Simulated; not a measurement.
Rows from a G0W0 calculation on WS2 (2H monolayer) (G0W0 on PBE, plane waves, PAW; 9×9×1 mesh, 204 empty bands, screening to 50 eV), in eV. Spin-orbit coupling is left out.

| row | Σx | Σc | Vxc | Z |
| --- | --- | --- | --- | --- |
| A | -12.14 | -4.03 | -17.02 | 0.75 |
| B | -18.83 | 0.67 | -18.16 | 0.75 |
| C | -19.87 | 2.98 | -16.64 | 0.71 |
| D | -15.85 | -3.23 | -19.92 | 0.75 |

**Question.** Which rows are filled states and which are empty ones, and how can one tell?

Filled: B and C. Empty: A and D. The sign of Σc tells: for a filled state bare exchange, which holds its interaction with itself, lies below Vxc (Σx − Vxc is -0.7 eV or lower here) and screening gives part back as a positive Σc. For an empty state Σx lies above Vxc (+4.1 eV or more) and the Coulomb hole leaves Σc negative.

Run time: 25 s on 1 × NVIDIA H100 80GB HBM3 (shared by up to 6 runs) with 3 threads of AMD EPYC 7R13 (Zen 3), shared host (G0W0, PBE, WS2, 3 atoms, k-mesh 9×9×1, cutoff 420 eV, 204 empty bands, screening cutoff 50 eV, contour deformation).

[Runs of the session that timed out or met a known fault of the program may be left out.]

[Cells called generated may have been cut or substituted from an entry of the Crystallography Open Database or the Materials Project.]

[Hosts, paths, dates, database ids (printed as entryN), source tags and the programs' standing remarks are cut or masked in the printed files.]
